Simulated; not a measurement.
# Pt/BeO/Pt: current against voltage, part 5 of 5

Wanted: I(V) for Pt/BeO/Pt. Both electrodes are Pt fcc(111); the barrier is BeO wurtzite(0001) (whole bilayers). In the first transport cell, after relaxation, the nearest pair of electrode and barrier is Pt–O at 2.20 Å, along the normal, at the lower face and Pt–Be at 2.41 Å, along the normal, at the upper one. All share a net of side 2.71 Å, which strains the lower electrode by -3.5 % and the barrier by +0.0 %, against typed lattice constants near PBE's. The first steps treat the bulk electrodes alone.

PBE DFT, plane waves, PAW files (the session's first sound run).

So far, transmission at the Fermi level (a spin, zone mean): step 5 (T(E) of the junction) 1.1e-4.

**6. The same cell, other settings: output.current_voltage.de = 0.01**

This step: PBE DFT, plane waves, PAW files; current against voltage, self-consistent between two reservoirs; changed: output.current_voltage.de = 0.01.

System of this step: Pt/BeO/Pt. The cell holds 28 atoms: 20 Pt, 4 O and 4 Be. Cell: a = 2.710 Å, b = 2.710 Å, c = 68.837 Å, α = 90.0°, β = 90.0°, γ = 120.0°. Regions: left electrode, 10 atoms (10 Pt); barrier, 8 atoms (4 O and 4 Be); right electrode, 10 atoms (10 Pt). Vacuum lies along c.

It is meant to test what the energy window and step decide. Where the input is shown as a difference, that is against the step before, not the twin.

input.yaml

```yaml
crystal:
  lattice:
    - [2.71, 0.0, 0.0]
    - [-1.355, 2.3469288443, 0.0]
    - [0.0, 0.0, 68.8365060255]
  atoms:
    - { symbol: Pt, position: [0.0, 0.0, 0.1016902281] }
    - { symbol: Pt, position: [0.33333333, 0.66666667, 0.1364589862] }
    - { symbol: Pt, position: [0.66666667, 0.33333333, 0.1712277443] }
    - { symbol: Pt, position: [0.0, 0.0, 0.2059965024] }
    - { symbol: Pt, position: [0.33333333, 0.66666667, 0.2407652605] }
    - { symbol: Pt, position: [0.66666667, 0.33333333, 0.2755340186] }
    - { symbol: Pt, position: [0.0, 0.0, 0.3103027767] }
    - { symbol: Pt, position: [0.33333333, 0.66666667, 0.3450715348] }
    - { symbol: Pt, position: [0.66666667, 0.33333333, 0.3798402929] }
    - { symbol: Pt, position: [0.0, 0.0, 0.4143788399] }
    - { symbol: O, position: [0.0, 0.0, 0.4463841736] }
    - { symbol: Be, position: [0.33333333, 0.66666667, 0.453199204] }
    - { symbol: O, position: [0.33333333, 0.66666667, 0.4778761122] }
    - { symbol: Be, position: [0.0, 0.0, 0.4853978645] }
    - { symbol: O, position: [0.0, 0.0, 0.5098804577] }
    - { symbol: Be, position: [0.33333333, 0.66666667, 0.5174080876] }
    - { symbol: O, position: [0.33333333, 0.66666667, 0.5419745286] }
    - { symbol: Be, position: [0.0, 0.0, 0.5494860353] }
    - { symbol: Pt, position: [0.0, 0.0, 0.5844406439] }
    - { symbol: Pt, position: [0.33333333, 0.66666667, 0.6201597071] }
    - { symbol: Pt, position: [0.66666667, 0.33333333, 0.6549284652] }
    - { symbol: Pt, position: [0.0, 0.0, 0.6896972233] }
    - { symbol: Pt, position: [0.33333333, 0.66666667, 0.7244659814] }
    - { symbol: Pt, position: [0.66666667, 0.33333333, 0.7592347395] }
    - { symbol: Pt, position: [0.0, 0.0, 0.7940034976] }
    - { symbol: Pt, position: [0.33333333, 0.66666667, 0.8287722557] }
    - { symbol: Pt, position: [0.66666667, 0.33333333, 0.8635410138] }
    - { symbol: Pt, position: [0.0, 0.0, 0.8983097719] }
kpoints:
  mp_grid: { grid: [12, 12, 1] }
scf:
  occupations: { method: fermi_dirac, width: 0.1 }
  max_iter: 150
hamiltonian:
  xc: pbe
output:
  current_voltage:
    bias: [0.8, 1.5, 2.0, 2.5]
    kmesh: [24, 24]
    leads: [[4, 5], [23, 24]]
    electrode_ends: [9, 18]
    de: 0.01
  write_potential: true
  write_density: true
  volumetric_format: npy
```

Started as:

```bash
$ dft run input.yaml --threads 4 --pin off --max-ram 16384MiB --backend cpu --events-out ev --progress --plain --runs-dir out
```

Numbers of over 12 decimals in the logs are rounded to 6 here.

Log:

```text
[...]
Crystal: 28 atoms, lattice volume = 437.812 Å³
Basis set: ecut = 420 eV, 8649 PW (Γ)
Bands: 236, of which v1, the nominal top of the filled ones, is band 196 counted from 1 (195 counted from 0)
Symmetry: 6 space group operations
[...]
k-points: 19 of 144 (time reversal used)
[...]
SCF iter   1: F=—  HF=-253115.119360 eV  |F-HF|=—  |Δ(HF+E_count)|=         —  Δρ=6.97e-2  dr2=6.25e3  ethr=1.77e-3  ⟨swp⟩=7.4  Hψ=18913  notcnv=0  defer=115
[...]
SCF iter  14: F=-253110.397634 eV  HF=-253110.397634 eV  |F-HF|=6.09e-8  |Δ(HF+E_count)|=   2.56e-9  Δρ=1.73e-6  dr2=6.40e-8  ethr=2.55e-11  ⟨swp⟩=11.8  Hψ=15967  notcnv=0
SCF 1 converged in 14 iterations: F = -253110.397634 eV  dr2 = 6.40e-8
[...]
bias +0 V, iteration  1: dr2 2.22e-1 eV, mean Fermi level 16.0984 eV
bias +0 V, iteration  2: dr2 6.59e-3 eV, mean Fermi level 16.0962 eV
bias +0 V, iteration  3: dr2 3.20e-3 eV, mean Fermi level 16.0972 eV
bias +0 V, iteration  4: dr2 3.34e-4 eV, mean Fermi level 16.0976 eV
bias +0 V, iteration  5: dr2 7.29e-5 eV, mean Fermi level 16.0977 eV
bias +0 V, iteration  6: dr2 1.30e-5 eV, mean Fermi level 16.0977 eV
bias +0 V, iteration  7: dr2 1.06e-6 eV, mean Fermi level 16.0978 eV
bias +0 V, iteration  8: dr2 2.69e-7 eV, mean Fermi level 16.0977 eV
bias +0 V, iteration  9: dr2 5.82e-8 eV, mean Fermi level 16.0977 eV
bias +0.8 V, iteration  1: dr2 3.58e3 eV, mean Fermi level 16.1702 eV
bias +0.8 V, iteration  2: dr2 8.47e2 eV, mean Fermi level 16.1060 eV
bias +0.8 V, iteration  3: dr2 1.30e0 eV, mean Fermi level 16.1053 eV
bias +0.8 V, iteration  4: dr2 6.17e-1 eV, mean Fermi level 16.0970 eV
bias +0.8 V, iteration  5: dr2 3.88e-2 eV, mean Fermi level 16.0994 eV
bias +0.8 V, iteration  6: dr2 1.87e-2 eV, mean Fermi level 16.0968 eV
bias +0.8 V, iteration  7: dr2 3.99e-3 eV, mean Fermi level 16.0969 eV
bias +0.8 V, iteration  8: dr2 1.36e-3 eV, mean Fermi level 16.0969 eV
bias +0.8 V, iteration  9: dr2 4.27e-4 eV, mean Fermi level 16.0968 eV
bias +0.8 V, iteration 10: dr2 2.00e-5 eV, mean Fermi level 16.0966 eV
bias +0.8 V, iteration 11: dr2 3.49e-6 eV, mean Fermi level 16.0967 eV
bias +0.8 V, iteration 12: dr2 7.17e-6 eV, mean Fermi level 16.0967 eV
bias +0.8 V, iteration 13: dr2 6.92e-7 eV, mean Fermi level 16.0967 eV
bias +0.8 V, iteration 14: dr2 1.15e-7 eV, mean Fermi level 16.0967 eV
bias +0.8 V, iteration 15: dr2 1.36e-8 eV, mean Fermi level 16.0967 eV
bias +1.5 V, iteration  1: dr2 9.75e-5 eV, mean Fermi level 16.0962 eV
bias +1.5 V, iteration  2: dr2 3.10e-4 eV, mean Fermi level 16.0954 eV
bias +1.5 V, iteration  3: dr2 3.08e-5 eV, mean Fermi level 16.0957 eV
bias +1.5 V, iteration  4: dr2 2.36e-5 eV, mean Fermi level 16.0957 eV
bias +1.5 V, iteration  5: dr2 1.32e-5 eV, mean Fermi level 16.0957 eV
bias +1.5 V, iteration  6: dr2 2.14e-6 eV, mean Fermi level 16.0957 eV
bias +1.5 V, iteration  7: dr2 5.88e-7 eV, mean Fermi level 16.0957 eV
bias +1.5 V, iteration  8: dr2 2.78e-8 eV, mean Fermi level 16.0957 eV
bias +2 V, iteration  1: dr2 2.39e-5 eV, mean Fermi level 16.0953 eV
bias +2 V, iteration  2: dr2 8.13e-5 eV, mean Fermi level 16.0951 eV
bias +2 V, iteration  3: dr2 9.83e-5 eV, mean Fermi level 16.0953 eV
bias +2 V, iteration  4: dr2 5.61e-6 eV, mean Fermi level 16.0954 eV
bias +2 V, iteration  5: dr2 5.87e-5 eV, mean Fermi level 16.0955 eV
bias +2 V, iteration  6: dr2 1.54e-6 eV, mean Fermi level 16.0955 eV
bias +2 V, iteration  7: dr2 3.01e-6 eV, mean Fermi level 16.0955 eV
bias +2 V, iteration  8: dr2 3.59e-7 eV, mean Fermi level 16.0955 eV
bias +2 V, iteration  9: dr2 9.94e-8 eV, mean Fermi level 16.0955 eV
bias +2.5 V, iteration  1: dr2 3.15e-5 eV, mean Fermi level 16.0953 eV
bias +2.5 V, iteration  2: dr2 1.48e-4 eV, mean Fermi level 16.0950 eV
bias +2.5 V, iteration  3: dr2 1.65e-5 eV, mean Fermi level 16.0952 eV
bias +2.5 V, iteration  4: dr2 1.72e-5 eV, mean Fermi level 16.0953 eV
bias +2.5 V, iteration  5: dr2 2.01e-5 eV, mean Fermi level 16.0953 eV
bias +2.5 V, iteration  6: dr2 5.76e-7 eV, mean Fermi level 16.0953 eV
bias +2.5 V, iteration  7: dr2 4.24e-7 eV, mean Fermi level 16.0954 eV
bias +2.5 V, iteration  8: dr2 1.30e-7 eV, mean Fermi level 16.0954 eV
bias +2.5 V, iteration  9: dr2 5.51e-8 eV, mean Fermi level 16.0954 eV
transmission: 308 of 3050 steps passed
transmission: 610 of 3050 steps passed
[...]
transmission: 3050 of 3050 steps passed
[...]
SCF converged after 14 iterations
Free energy (F): -253110.397634 eV
[...]
Internal energy: -253109.441393 eV  (E = F + TS)
E sigma→0 (E₀):  -253109.919514 eV
Entropy (-TS):   -0.956240 eV (-34.151 meV/atom)
Fermi energy:    16.092595 eV
[...]
--- Band table (eV; the first three rows and the last of 19) ---
  k-point 0: bands = [... 192 lower, 15.0910, 15.0910, 15.2358, 15.2358, 15.3212, 15.3212, 15.3576, 15.4898, ... 36 higher]
  k-point 1: bands = [... 192 lower, 14.9917, 14.9929, 15.0752, 15.1024, 15.2275, 15.2316, 15.3104, 15.4163, ... 36 higher]
  k-point 2: bands = [... 192 lower, 14.9382, 14.9767, 15.0121, 15.1962, 15.2275, 15.2642, 15.4710, 15.4829, ... 36 higher]
  k-point 18: bands = [... 192 lower, 15.8136, 15.8138, 15.8179, 16.1349, 20.4621, 21.1136, 21.1242, 21.1281, ... 36 higher]
--- Current–voltage curve ---
[...]
electrodes : end at 28.52 and 40.23 Å
  density    : 267 bands, filled at a thermal energy of 1.000e-1 eV; current at 300 K
[...]
At 0 V the conductance is 8.6729e-9 S, 1.3636e11 S/m².
```

The job ended after 37 min (4 threads of Arm Neoverse V1, shared host; peak memory 3.6 GiB; 2.4 h of CPU time).

This step gave:

```yaml
free_energy: -253110.3976 eV
fermi_energy: 16.09 eV
```

Checks by voltage:

```tsv
bias (V)	current density (ampere/m²)	current on every other mesh point (ampere)	drop across the junction (V)	electrons moved	electrons in bound states	misfit, lower lead (eV)	misfit, upper lead (eV)	iterations
0	0	0	0	0	0	0.02929	0.03055	9
0.8	1.05e11	6.35e-9	0.7993	0.003531	8.55e-5	0.02995	0.03052	15
1.5	1.54e11	1.05e-8	1.498	0.006589	1.86e-4	0.0305	0.03029	8
2	1.97e11	9.91e-9	1.998	0.008747	3.23e-4	0.03088	0.03007	9
2.5	3.06e11	1.60e-8	2.498	0.01086	5.18e-4	0.03122	0.02986	9
```

Cell area 6.360 Å^2. The current through one cell by bias:

```tsv
bias (V)	current through one cell (nA)
0.00	0
0.80	6.65
1.50	9.82
2.00	12.5
2.50	19.5
```

Bias 0 V. Table of transmission and channels, zone mean by energy, zero at the mean Fermi level:

```tsv
energy (eV)	transmission	channels, left	channels, right
-0.260	1.3e-4	1.69	1.69
-0.250	1.2e-4	1.66	1.68
-0.230	1.2e-4	1.61	1.61
-0.220	1.2e-4	1.62	1.62
-0.200	1.2e-4	1.54	1.54
-0.190	1.2e-4	1.52	1.52
-0.180	1.2e-4	1.51	1.51
-0.160	1.2e-4	1.55	1.55
-0.150	1.2e-4	1.56	1.56
-0.140	1.2e-4	1.56	1.56
-0.130	1.1e-4	1.52	1.52
-0.120	9.6e-5	1.51	1.51
-0.110	1.0e-4	1.49	1.49
-0.090	1.1e-4	1.44	1.44
-0.080	1.1e-4	1.43	1.43
-0.060	1.1e-4	1.34	1.34
-0.050	1.1e-4	1.39	1.39
-0.040	1.1e-4	1.40	1.40
-0.020	1.1e-4	1.25	1.24
-0.010	1.1e-4	1.19	1.19
0.000	1.1e-4	1.16	1.16
0.010	1.1e-4	1.18	1.18
0.020	1.1e-4	1.18	1.18
0.040	1.1e-4	1.12	1.10
0.050	1.1e-4	1.10	1.10
0.060	1.1e-4	1.12	1.12
0.070	1.2e-4	1.11	1.11
0.080	1.1e-4	1.09	1.09
0.090	1.1e-4	1.09	1.09
0.110	1.1e-4	1.07	1.07
0.120	1.1e-4	1.07	1.07
0.130	1.1e-4	1.07	1.07
0.150	1.1e-4	1.03	1.03
0.160	1.2e-4	1.01	1.01
0.180	1.2e-4	1.01	1.01
0.190	1.2e-4	0.979	0.979
0.200	1.2e-4	0.979	0.979
0.220	1.1e-4	0.917	0.917
0.230	1.1e-4	0.865	0.865
0.250	1.1e-4	0.865	0.865
0.260	1.1e-4	0.865	0.865
```

Bias 2.5 V. Table of transmission and channels, zone mean by energy, zero at the mean Fermi level:

```tsv
energy (eV)	transmission	channels, left	channels, right
-1.510	9.7e-4	1.72	1.71
-1.400	6.7e-4	1.61	1.56
-1.300	4.5e-4	1.63	1.39
-1.210	3.3e-4	1.57	1.10
-1.110	3.1e-4	1.68	1.08
-1.000	2.8e-4	1.72	0.865
-0.900	3.3e-4	1.73	0.833
-0.810	7.5e-5	1.79	0.693
-0.770	6.6e-5	1.83	0.615
-0.710	5.4e-5	1.77	0.604
-0.600	4.2e-5	1.68	0.599
-0.500	4.4e-5	1.70	0.630
-0.410	4.5e-5	1.66	0.651
-0.310	4.0e-5	1.68	0.630
-0.200	4.8e-5	1.72	0.630
-0.100	6.4e-5	1.65	0.630
-0.010	6.3e-5	1.62	0.641
0.100	7.1e-5	1.62	0.672
0.200	7.6e-5	1.58	0.714
0.310	8.4e-5	1.66	0.714
0.410	9.3e-5	1.63	0.724
0.500	6.0e-5	1.59	0.703
0.600	6.7e-5	1.56	0.729
0.710	7.5e-5	1.72	0.719
0.790	6.3e-5	1.81	0.708
0.900	6.5e-5	1.75	0.75
1.000	6.9e-5	1.68	0.75
1.090	6.7e-5	1.59	0.802
1.170	6.8e-5	1.45	0.823
1.210	6.8e-5	1.40	0.812
1.300	9.9e-5	1.10	0.771
1.340	1.1e-4	1.09	0.771
1.400	1.0e-4	1.03	0.771
1.490	8.4e-5	0.865	0.75
```

Hartree potential energy less that at 0 V, planar mean against z:

```tsv
z (Å)	0.8 V (eV)	1.5 V (eV)	2 V (eV)	2.5 V (eV)
0	-0.00396	-0.00451	-0.00711	-0.00657
5	0.359	0.674	0.899	1.12
10	0.399	0.748	0.998	1.25
15	0.399	0.748	0.997	1.25
20	0.398	0.747	0.997	1.25
25	0.399	0.747	0.997	1.25
30	0.360	0.675	0.899	1.12
35	-0.0475	-0.0928	-0.127	-0.165
40	-0.398	-0.746	-0.994	-1.24
45	-0.401	-0.752	-1.00	-1.25
50	-0.401	-0.751	-1.00	-1.25
55	-0.401	-0.751	-1.00	-1.25
60	-0.401	-0.752	-1.00	-1.25
65	-0.286	-0.532	-0.712	-0.887
```

The zero-bias conductance is 1.4e11 S/m² against 1.4e11 S/m² in the twin: no change within 1 %, at 1.3 times the CPU time.

**7. Results**

| Item | Value |
| --- | --- |
| conductance at zero bias | 1.4e11 S/m² |
| current density at +0.8 V | 1.0e11 A/m² |
| current density at +1.5 V | 1.5e11 A/m² |
| current density at +2 V | 2.0e11 A/m² |
| current density at +2.5 V | 3.1e11 A/m² |

At 2.5 V the junction carries 3.1e11 A/m². Against the linear law (zero-bias conductance times bias) the currents are 0.96 (+0.8 V), 0.76 (+1.5 V), 0.72 (+2 V) and 0.90 (+2.5 V) times as large. At the Fermi level the layers of the barrier in the wide-window run (8 planes) hold from 1.6e-4 to 0.10 states an eV and atom. On every other mesh point the current differs by up to 21 %, and the leads' misfit reaches 31 meV; ratios near 1 within such errors aren't resolved. Between 100 and 100 % of the bias drops across the junction. No spin-orbit coupling, phonons, disorder or image charges enter; the interfaces are ordered, one cell wide and lattice-matched by strain. Semilocal gaps are too small, which can bring a band edge of the barrier nearer to the Fermi level than it is.

[Logs are printed without paths, hosts, clocks, repeated set-up lines and the standing remarks that a program may print on its own settings, such as how far it seeks lower states.]

[Hosts, paths, dates, database ids (printed as entryN), source tags and the programs' standing remarks are cut or masked in the printed files.]
